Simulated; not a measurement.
# I(V) of Cr(100) / 1 layer LiF / Cr(100)

Wanted: I(V), the biased transmission and the potential profile of Cr(100) / 1 layer LiF / Cr(100).

Program: an electronic-structure code. Level of theory: plane-wave DFT, PBE+D3(BJ), PAW files; relaxation of a short slab with its lowest layers held; PAW set soft_1, in the first sound run; inputs show where later runs differ. Results are calculated unless marked as measured.

## Step 1: The structure

The cell holds 10 atoms: 8 Cr, 1 F and 1 Li. Its edges and angles: a = 2.884 Å, b = 2.884 Å, c = 29.452 Å, α = 90.0°, β = 90.0°, γ = 90.0°. It derives from LiF and Cr. Vacuum lies along c.

## Step 2: Relaxation of a short slab

The distances at the junction aren't known in advance. A short slab of four layers a side finds them cheaply; its lowest layers are held. D3(BJ) dispersion is added in case the barrier binds weakly; it also acts between the metal's atoms, where it tends to overbind.

Input file input.yaml:

```yaml
crystal:
  lattice:
    - [2.8839, 0.0, 0.0]
    - [0.0, 2.8839, 0.0]
    - [0.0, 0.0, 29.4517]
  atoms:
    - { symbol: Cr, position: [0.5, 0.5, 0.2037233844] }
    - { symbol: Cr, position: [0.0, 0.0, 0.2526832067] }
    - { symbol: Cr, position: [0.5, 0.5, 0.3016430291] }
    - { symbol: Cr, position: [0.0, 0.0, 0.3506028514] }
    - { symbol: F, position: [0.0, 0.0, 0.4490691539] }
    - { symbol: Li, position: [0.5, 0.5, 0.4490691539] }
    - { symbol: Cr, position: [0.0, 0.0, 0.5475354564] }
    - { symbol: Cr, position: [0.5, 0.5, 0.5964952787] }
    - { symbol: Cr, position: [0.0, 0.0, 0.6454551011] }
    - { symbol: Cr, position: [0.5, 0.5, 0.6944149234] }
kpoints:
  mp_grid: { grid: [9, 9, 1] }
hamiltonian:
  xc: pbe
  dispersion: d3bj
  pseudopotentials: { kind: paw, paw: { folder: soft_1 } }
scf:
  occupations: { method: fermi_dirac, width: 0.1 }
relax:
  f_tol: 0.03
  max_steps: 80
  constraints: [{ sites: [0, 1] }]
output:
  write_potential: true
  write_density: true
  volumetric_format: npy
```

Started as:

```sh
dft run input.yaml --threads 4 --pin off --max-ram 15360MiB --backend cpu --events-out ev --progress --plain --runs-dir out
```

Numbers of over 12 decimals in the logs are rounded to 6 here.

What it wrote:

```text
Warning: crystal.symmetry: narrowed to the stabiliser of the relax constraints — unitary ops 16 → 8; lowered at sites 0, 1, 8, 9 (the operations that carried what is held of a site onto what its image site leaves free; the constrained walk keeps no symmetry that its constraints do not admit)
Engine: dft, aarch64-unknown-linux-gnu
Pseudopotentials: kind: paw
Pseudopotential: Cr, paw, valence charge 14, recommended cutoff 420 eV (normal), soft_1/Cr.paw
Pseudopotential: F, paw, valence charge 7, recommended cutoff 420 eV (normal), soft_1/F.paw
Pseudopotential: Li, paw, valence charge 3, recommended cutoff 420 eV (normal), soft_1/Li.paw
Functional definition: PBE
  parameter kappa = 0.804
  parameter beta = 0.066725
  exchange = pbe_x(kappa = kappa, mu = beta*pi^2/3)
  correlation = pbe_c(beta = beta)
Crystal: 10 atoms, lattice volume = 244.946 Å³
Basis set: ecut = 420 eV, 4775 PW (Γ), exchange–correlation on 40×40×400 points (8 copies of the dense FFT grid, shifted against one another)
Bands: 74, of which v1, the nominal top of the filled ones, is band 61 counted from 1 (60 counted from 0)
Symmetry: 8 space group operations
k-points: 15 of 81
Non-local potential: Cr, projectors of the file, l = 0: 3, l = 1: 2, l = 2: 3, l = 3: 1
Non-local potential: F, projectors of the file, l = 0: 2, l = 1: 2, l = 2: 1
Non-local potential: Li, projectors of the file, l = 0: 3, l = 1: 2, l = 2: 1
PAW form: soft (Blöchl's): semilocal exchange-correlation on the pseudo side does not see the compensation charge
PAW one-centre angular grid: Cr, 590 points (default); XC on 64 Gauss nodes
PAW one-centre angular grid: F, 110 points (default); XC on 64 Gauss nodes
PAW one-centre angular grid: Li, 110 points (default); XC on 96 Gauss nodes
Initial density: superposition of atomic densities (neutral atoms: chi_scale 0, normalization atom)
Initial wavefunctions: pseudopotential atomic-orbital guess
Functional: x = pbe(κ = 0.804, μ = 0.219515), c = pbe(β = 0.066725)
SCF iter   1: F=—  HF=-28049.628215 eV  |F-HF|=—  |Δ(HF+E_count)|=         —  Δρ=1.71e-1  dr2=1.42e2  ethr=3.10e-3  ⟨swp⟩=8.0  Hψ=4738  notcnv=0
preconditioner: auto → LDOS  [metal: Δε(μ)=0.025 eV  Ē_g=4.573 eV  σ=0.100 eV  W_gap=0.06  n_scr=66 (ndim 8)  ℏωp=17.4 eV  f_vac=0.397  D(μ)=11.71/eV (n_scr^D=102)  β→1.0]
SCF iter   2: F=—  HF=-28064.295975 eV  |F-HF|=—  |Δ(HF+E_count)|=    1.47e1  Δρ=2.54e-1  dr2=2.47e2  ethr=3.10e-3  ⟨swp⟩=7.0  Hψ=3676  notcnv=0  defer=3
SCF iter   3: F=—  HF=-28035.105413 eV  |F-HF|=—  |Δ(HF+E_count)|=    2.92e1  Δρ=6.63e-2  dr2=1.55e1  ethr=3.10e-3  ⟨swp⟩=4.1  Hψ=2953  notcnv=0
SCF iter   4: F=—  HF=-28033.155924 eV  |F-HF|=—  |Δ(HF+E_count)|=    1.95e0  Δρ=3.26e-2  dr2=3.61e0  ethr=3.10e-3  ⟨swp⟩=3.9  Hψ=2629  notcnv=0
SCF iter   5: F=—  HF=-28032.857089 eV  |F-HF|=—  |Δ(HF+E_count)|=   2.99e-1  Δρ=7.43e-3  dr2=3.07e-1  ethr=2.96e-3  ⟨swp⟩=2.0  Hψ=1803  notcnv=0
SCF iter   6: F=—  HF=-28032.875979 eV  |F-HF|=—  |Δ(HF+E_count)|=   1.89e-2  Δρ=2.30e-3  dr2=1.74e-2  ethr=2.52e-4  ⟨swp⟩=3.0  Hψ=1927  notcnv=0  defer=1
SCF iter   7: F=—  HF=-28032.878362 eV  |F-HF|=—  |Δ(HF+E_count)|=   2.38e-3  Δρ=2.03e-3  dr2=2.80e-2  ethr=1.42e-5  ⟨swp⟩=2.5  Hψ=1835  notcnv=0
SCF iter   8: F=—  HF=-28032.878197 eV  |F-HF|=—  |Δ(HF+E_count)|=   1.65e-4  Δρ=5.51e-4  dr2=2.30e-3  ethr=1.42e-5  ⟨swp⟩=1.3  Hψ=1128  notcnv=0
SCF iter   9: F=—  HF=-28032.878188 eV  |F-HF|=—  |Δ(HF+E_count)|=   9.06e-6  Δρ=2.94e-4  dr2=3.17e-4  ethr=1.88e-6  ⟨swp⟩=1.9  Hψ=1477  notcnv=0
SCF iter  10: F=—  HF=-28032.878193 eV  |F-HF|=—  |Δ(HF+E_count)|=   4.68e-6  Δρ=8.55e-5  dr2=3.70e-5  ethr=2.60e-7  ⟨swp⟩=2.0  Hψ=1553  notcnv=0
SCF iter  11: F=-28032.878182 eV  HF=-28032.878195 eV  |F-HF|=1.27e-5  |Δ(HF+E_count)|=   1.95e-6  Δρ=4.00e-5  dr2=1.41e-5  ethr=1.84e-8  ⟨swp⟩=14.9  Hψ=11786  notcnv=0
SCF 1 converged in 11 iterations: F = -28032.878182 eV  dr2 = 1.41e-5
  greatest PAW one-centre occupation: 1.000 electrons in one spin orbital (limit 2), on the Cr atom at site 1 (counted from 0), in its partial waves of l = 0
relax step   1: F+E_penalty+E_count = -28032.87818203 eV  Δ(F+E_penalty+E_count) = +0.000e0 eV  max|allowed force component| = 1.636e0 eV/Å  Δτ_max = 0.0000 Å  (11 SCF iters, dr2 threshold 2.25e-5 eV, accepted)
Initial density: handed on by an earlier stage of this run
Initial wavefunctions: those handed on with the density
SCF iter   1: F=—  HF=-28033.611059 eV  |F-HF|=—  |Δ(HF+E_count)|=         —  Δρ=4.32e-2  dr2=1.72e1  ethr=3.10e-3  ⟨swp⟩=5.3  Hψ=2747  notcnv=0
preconditioner: auto → LDOS  [metal: Δε(μ)=0.014 eV  Ē_g=3.279 eV  σ=0.100 eV  W_gap=0.04  n_scr=66 (ndim 8)  ℏωp=17.4 eV  f_vac=0.408  D(μ)=13.90/eV (n_scr^D=158)  β→1.0]
SCF iter   2: F=—  HF=-28033.418760 eV  |F-HF|=—  |Δ(HF+E_count)|=   1.92e-1  Δρ=2.65e-2  dr2=2.50e0  ethr=3.10e-3  ⟨swp⟩=1.9  Hψ=1399  notcnv=0
SCF iter   3: F=—  HF=-28033.342697 eV  |F-HF|=—  |Δ(HF+E_count)|=   7.61e-2  Δρ=1.42e-2  dr2=7.74e-1  ethr=2.05e-3  ⟨swp⟩=2.8  Hψ=1988  notcnv=0
SCF iter   4: F=—  HF=-28033.317976 eV  |F-HF|=—  |Δ(HF+E_count)|=   2.47e-2  Δρ=1.82e-3  dr2=1.08e-2  ethr=6.34e-4  ⟨swp⟩=2.5  Hψ=1494  notcnv=0
SCF iter   5: F=—  HF=-28033.316617 eV  |F-HF|=—  |Δ(HF+E_count)|=   1.36e-3  Δρ=5.17e-4  dr2=3.72e-3  ethr=8.85e-6  ⟨swp⟩=2.0  Hψ=1566  notcnv=0
SCF iter   6: F=—  HF=-28033.316722 eV  |F-HF|=—  |Δ(HF+E_count)|=   1.05e-4  Δρ=1.96e-4  dr2=4.30e-4  ethr=3.05e-6  ⟨swp⟩=1.8  Hψ=1264  notcnv=0
SCF iter   7: F=-28033.316738 eV  HF=-28033.316770 eV  |F-HF|=3.11e-5  |Δ(HF+E_count)|=   4.76e-5  Δρ=9.06e-5  dr2=4.41e-5  ethr=8.20e-8  ⟨swp⟩=12.0  Hψ=10242  notcnv=0
SCF 2 converged in 7 iterations: F = -28033.316738 eV  dr2 = 4.41e-5
  greatest PAW one-centre occupation: 1.000 electrons in one spin orbital (limit 2), on the Cr atom at site 8 (counted from 0), in its partial waves of l = 0
relax step   2: F+E_penalty+E_count = -28033.31673848 eV  Δ(F+E_penalty+E_count) = -4.386e-1 eV  max|allowed force component| = 1.300e0 eV/Å  Δτ_max = 0.1948 Å  (7 SCF iters, dr2 threshold 1.00e-4 eV, accepted)
SCF iter   1: F=—  HF=-28033.886474 eV  |F-HF|=—  |Δ(HF+E_count)|=         —  Δρ=4.66e-2  dr2=1.97e1  ethr=3.10e-3  ⟨swp⟩=4.9  Hψ=2703  notcnv=0
preconditioner: auto → LDOS  [metal: Δε(μ)=0.068 eV  Ē_g=3.376 eV  σ=0.100 eV  W_gap=0.17  n_scr=66 (ndim 8)  ℏωp=17.4 eV  f_vac=0.415  D(μ)=11.80/eV (n_scr^D=102)  β→1.0]
SCF iter   2: F=—  HF=-28034.097655 eV  |F-HF|=—  |Δ(HF+E_count)|=   2.11e-1  Δρ=6.62e-2  dr2=2.03e1  ethr=3.10e-3  ⟨swp⟩=2.5  Hψ=1806  notcnv=0
SCF iter   3: F=—  HF=-28033.579435 eV  |F-HF|=—  |Δ(HF+E_count)|=   5.18e-1  Δρ=1.26e-2  dr2=5.99e-1  ethr=3.10e-3  ⟨swp⟩=3.2  Hψ=2331  notcnv=0
[...]
relax step   4: F+E_penalty+E_count = -28033.66475529 eV  Δ(F+E_penalty+E_count) = -1.067e-1 eV  max|allowed force component| = 3.020e-1 eV/Å  Δτ_max = 0.1934 Å  (9 SCF iters, dr2 threshold 2.44e-5 eV, accepted)
relax step   5: F+E_penalty+E_count = -28033.83129227 eV  Δ(F+E_penalty+E_count) = -1.665e-1 eV  max|allowed force component| = 4.580e-1 eV/Å  Δτ_max = 0.1951 Å  (10 SCF iters, dr2 threshold 1.10e-5 eV, accepted)
relax step   6: F+E_penalty+E_count = -28033.93520022 eV  Δ(F+E_penalty+E_count) = -1.039e-1 eV  max|allowed force component| = 6.995e-1 eV/Å  Δτ_max = 0.1948 Å  (9 SCF iters, dr2 threshold 9.44e-5 eV, accepted)
relax step   7: F+E_penalty+E_count = -28033.99284201 eV  Δ(F+E_penalty+E_count) = -5.764e-2 eV  max|allowed force component| = 2.315e-1 eV/Å  Δτ_max = 0.1923 Å  (9 SCF iters, dr2 threshold 1.00e-4 eV, accepted)
relax step   8: F+E_penalty+E_count = -28034.03683955 eV  Δ(F+E_penalty+E_count) = -4.400e-2 eV  max|allowed force component| = 9.836e-2 eV/Å  Δτ_max = 0.1948 Å  (10 SCF iters, dr2 threshold 5.87e-6 eV, accepted)
relax step   9: F+E_penalty+E_count = -28034.08079448 eV  Δ(F+E_penalty+E_count) = -4.395e-2 eV  max|allowed force component| = 1.001e-1 eV/Å  Δτ_max = 0.1923 Å  (12 SCF iters, dr2 threshold 1.06e-6 eV, accepted)
relax step  10: F+E_penalty+E_count = -28034.13247358 eV  Δ(F+E_penalty+E_count) = -5.168e-2 eV  max|allowed force component| = 1.442e-1 eV/Å  Δτ_max = 0.1995 Å  (11 SCF iters, dr2 threshold 1.81e-6 eV, accepted)
relax step  11: F+E_penalty+E_count = -28034.19814529 eV  Δ(F+E_penalty+E_count) = -6.567e-2 eV  max|allowed force component| = 2.570e-1 eV/Å  Δτ_max = 0.1961 Å  (9 SCF iters, dr2 threshold 2.08e-5 eV, accepted)
relax step  12: F+E_penalty+E_count = -28034.27219473 eV  Δ(F+E_penalty+E_count) = -7.405e-2 eV  max|allowed force component| = 2.435e-1 eV/Å  Δτ_max = 0.1936 Å  (9 SCF iters, dr2 threshold 6.60e-5 eV, accepted)
relax step  13: F+E_penalty+E_count = -28034.32822223 eV  Δ(F+E_penalty+E_count) = -5.603e-2 eV  max|allowed force component| = 9.276e-2 eV/Å  Δτ_max = 0.1951 Å  (9 SCF iters, dr2 threshold 5.33e-5 eV, accepted)
relax step  14: F+E_penalty+E_count = -28034.30675011 eV  Δ(F+E_penalty+E_count) = +2.147e-2 eV  max|allowed force component| = 6.044e-1 eV/Å  Δτ_max = 0.2000 Å  (11 SCF iters, dr2 threshold 1.25e-6 eV, rejected (line search))
relax step  15: F+E_penalty+E_count = -28034.33451467 eV  Δ(F+E_penalty+E_count) = -6.292e-3 eV  max|allowed force component| = 6.704e-2 eV/Å  Δτ_max = 0.0968 Å  (12 SCF iters, accepted)
SCF iter   1: F=—  HF=-28034.335814 eV  |F-HF|=—  |Δ(HF+E_count)|=         —  Δρ=2.02e-3  dr2=2.87e-2  ethr=6.47e-4  ⟨swp⟩=1.7  Hψ=1444  notcnv=0
preconditioner: auto → LDOS  [metal: Δε(μ)=0.017 eV  Ē_g=3.731 eV  σ=0.100 eV  W_gap=0.04  n_scr=66 (ndim 8)  ℏωp=17.4 eV  f_vac=0.477  D(μ)=12.99/eV (n_scr^D=124)  β→1.0]
SCF iter   2: F=—  HF=-28034.335435 eV  |F-HF|=—  |Δ(HF+E_count)|=   3.79e-4  Δρ=1.79e-3  dr2=1.38e-2  ethr=2.35e-5  ⟨swp⟩=1.0  Hψ=1290  notcnv=0
SCF iter   3: F=—  HF=-28034.335108 eV  |F-HF|=—  |Δ(HF+E_count)|=   3.28e-4  Δρ=6.23e-4  dr2=1.62e-3  ethr=1.13e-5  ⟨swp⟩=1.9  Hψ=1278  notcnv=0
SCF iter   4: F=—  HF=-28034.335046 eV  |F-HF|=—  |Δ(HF+E_count)|=   6.18e-5  Δρ=1.23e-4  dr2=6.28e-5  ethr=1.32e-6  ⟨swp⟩=2.0  Hψ=1307  notcnv=0
SCF iter   5: F=—  HF=-28034.334957 eV  |F-HF|=—  |Δ(HF+E_count)|=   8.87e-5  Δρ=6.19e-5  dr2=1.38e-5  ethr=5.15e-8  ⟨swp⟩=2.9  Hψ=1721  notcnv=0
SCF iter   6: F=—  HF=-28034.334958 eV  |F-HF|=—  |Δ(HF+E_count)|=   1.05e-6  Δρ=2.27e-5  dr2=2.02e-6  ethr=1.13e-8  ⟨swp⟩=2.0  Hψ=1326  notcnv=0
SCF iter   7: F=—  HF=-28034.334959 eV  |F-HF|=—  |Δ(HF+E_count)|=   4.13e-7  Δρ=1.38e-5  dr2=7.32e-7  ethr=1.66e-9  ⟨swp⟩=2.0  Hψ=1478  notcnv=0
SCF iter   8: F=—  HF=-28034.334959 eV  |F-HF|=—  |Δ(HF+E_count)|=   1.15e-7  Δρ=5.37e-6  dr2=2.08e-7  ethr=6.00e-10  ⟨swp⟩=2.0  Hψ=1364  notcnv=0
SCF iter   9: F=-28034.334959 eV  HF=-28034.334959 eV  |F-HF|=1.42e-8  |Δ(HF+E_count)|=   6.74e-9  Δρ=9.69e-7  dr2=4.83e-9  ethr=8.20e-11  ⟨swp⟩=10.4  Hψ=7531  notcnv=0
SCF 16 converged in 9 iterations: F = -28034.334959 eV  dr2 = 4.83e-9
relax step  16: F+E_penalty+E_count = -28034.33495863 eV  Δ(F+E_penalty+E_count) = -4.440e-4 eV  max|allowed force component| = 2.809e-2 eV/Å  Δτ_max = 0.0117 Å  (9 SCF iters, accepted)
NSCF: frozen V_eff on 15 k-points
the band table was solved once a step of the walk had ended and its energy, with any forces and stress, was formed, with the checks that follow a solve (4800 applications of the Hamiltonian). They found nothing against the state; the energy, forces and stress were not computed again (output.eigenvalues in the input reference)
WARN: The output density's exchange-correlation potential varies sharply where the density is thin. Do not read a vacuum level from v_tot or v_xc, or from such a field of the output density. On a cell that repeats whose density bears no net charge and no dipole along the vacuum's axis use v_es (v_loc + v_h of the components); under efield.dipole_correction with no amplitude use v_es + v_field, which holds any externa [...]
SCF converged after 9 iterations
Free energy (F): -28034.334959 eV
Harris-Foulkes:  -28034.334959 eV  (|F-HF|=1.42e-8)
Internal energy: -28033.909242 eV  (E = F + TS)
E sigma→0 (E₀):  -28034.122100 eV
Entropy (-TS):   -0.425717 eV (-42.572 meV/atom)
Fermi energy:    5.672903 eV
--- Per-component energies (eV) ---
  E_band       = -2795.796177
  E_kinetic    = 2638.684049
  E_local      = -216532.815249  (includes V_loc(G=0)·N_el)
  E_nonlocal   = 413.591194
  E_hartree    = 107116.433159
  E_xc         = -1010.112031
  E_vxc        = -1286.267018  (∫ρ·V_xc dr)
  E_paw        = -9985.291587  (= ΣΔE_a)
  E_vpaw       = -2261.874457  (= ΣTr[D̂ρ^β])
  E_aug_tail   = 0.006747  (compensation charges beyond the density's cutoff)
  E_ewald      = 89328.866046
  E_disp       = -3.271569  (pairwise vdW)
  E_smearing   = -0.425717  (= −TS)
  E_closure    = 0.000000  (closes the sum)
  Σ components = -28034.334959   (vs F -28034.334959, Δ=0.00e0)
--- Forces (eV/Å), atoms counted from 1 ---
  atom   1  Cr     0.00000000     0.00000000     1.83704052
  atom   2  Cr    -0.00000000     0.00000000    -1.84469603
  atom   3  Cr     0.00000000    -0.00000000     0.00225590
  atom   4  Cr     0.00000000     0.00000000     0.01295279
  atom   5  F     -0.00000000     0.00000000    -0.00589721
  atom   6  Li    -0.00000000    -0.00000000    -0.00352041
  atom   7  Cr    -0.00000000     0.00000000    -0.02808504
  atom   8  Cr    -0.00000000     0.00000000    -0.00234443
  atom   9  Cr     0.00000000    -0.00000000     0.02262752
  atom  10  Cr     0.00000000     0.00000000     0.00962139
  max |Σ_I F_I| component: 4.50e-5 eV/Å
--- Band table (eV; the first three rows and the last of 15) ---
  k-point 0: bands = [... 57 lower, 5.4268, 5.4268, 5.4995, 5.4995, 5.5023, 5.5678, 5.9809, 6.0247, ... 9 higher]
  k-point 1: bands = [... 57 lower, 5.4019, 5.4962, 5.5365, 5.5433, 5.6392, 5.7059, 5.7777, 5.9937, ... 9 higher]
  k-point 2: bands = [... 57 lower, 5.1793, 5.4318, 5.4580, 5.4580, 5.5837, 5.6636, 6.1484, 6.3597, ... 9 higher]
  k-point 14: bands = [... 57 lower, 5.9763, 6.2211, 6.3640, 6.5020, 6.5442, 6.7147, 6.8002, 6.8062, ... 9 higher]
--- Relaxed structure (16 steps of the walk, 15 accepted, 0 SCFs on fresh bases) ---
  F+E_penalty+E_count = -28034.33495863 eV   max|allowed force component| = 2.809e-2 eV/Å
  atoms:
    - { symbol: Cr, position: [0.5, 0.5, 0.203723] }
    - { symbol: Cr, position: [0.0, 0.0, 0.252683] }
    - { symbol: Cr, position: [0.5, 0.5, 0.302735] }
    - { symbol: Cr, position: [-1.3652947624423741e-17, 0.0, 0.343722] }
    - { symbol: F, position: [-6.533308629957232e-17, 0, 0.416142] }
    - { symbol: Li, position: [0.5, 0.5, 0.416805] }
    - { symbol: Cr, position: [-1.1627310839846265e-16, 0, 0.488935] }
    - { symbol: Cr, position: [0.5, 0.5, 0.527269] }
    - { symbol: Cr, position: [-1.2679043352426196e-16, 0, 0.581554] }
    - { symbol: Cr, position: [0.5, 0.5, 0.619885] }
```

It took 2.4 min on 4 threads of Arm Neoverse V1, shared host; peak memory 0.79 GiB.

This run has no spin polarisation, although Cr can carry a moment.

Relaxation path:

```
step  energy less that of the first step (eV)  largest force component (eV/Å)
   1                                   0.0000                          1.6363
   2                                  -0.4386                          1.2997
   3                                  -0.6799                          0.4504
   4                                  -0.7866                          0.3020
   5                                  -0.9531                          0.4580
   6                                  -1.0570                          0.6995
   7                                  -1.1147                          0.2315
   8                                  -1.1587                          0.0984
   9                                  -1.2026                          0.1001
  10                                  -1.2543                          0.1442
  11                                  -1.3200                          0.2570
  12                                  -1.3940                          0.2435
  13                                  -1.4500                          0.0928
  14                                  -1.4286                          0.6044
  15                                  -1.4563                          0.0670
  16                                  -1.4568                          0.0281
```

Relaxation step 14 was tried and not accepted.

The atoms that moved most (Å):

| atom | dx | dy | dz | length |
| --- | --- | --- | --- | --- |
| Cr10 | 0.000 | 0.000 | -2.195 | 2.195 |
| Cr8 | 0.000 | 0.000 | -2.039 | 2.039 |
| Cr9 | 0.000 | 0.000 | -1.882 | 1.882 |
| Cr7 | 0.000 | 0.000 | -1.726 | 1.726 |
| F5 | 0.000 | 0.000 | -0.970 | 0.970 |
| Li6 | 0.000 | 0.000 | -0.950 | 0.950 |
| Cr4 | 0.000 | 0.000 | -0.203 | 0.203 |
| Cr3 | 0.000 | 0.000 | 0.032 | 0.032 |

Numbers from this step:

* free energy: -28034.3350 eV
* energy at zero smearing: -28034.1221 eV
* Fermi energy: 5.673 eV

One spacing between layers goes from 2.90 Å at the start to 2.12 Å. The largest force component on a free atom ends at 0.028 eV/Å, under the tolerance of 0.03, after 16 steps.

(Part 1 of 2 ends here.)

[Logs are printed without paths, hosts, clocks, repeated set-up lines and the standing remarks that a program may print on its own settings, such as how far it seeks lower states.]

[Hosts, paths, dates, database ids (printed as entryN), source tags and the programs' standing remarks are cut or masked in the printed files.]
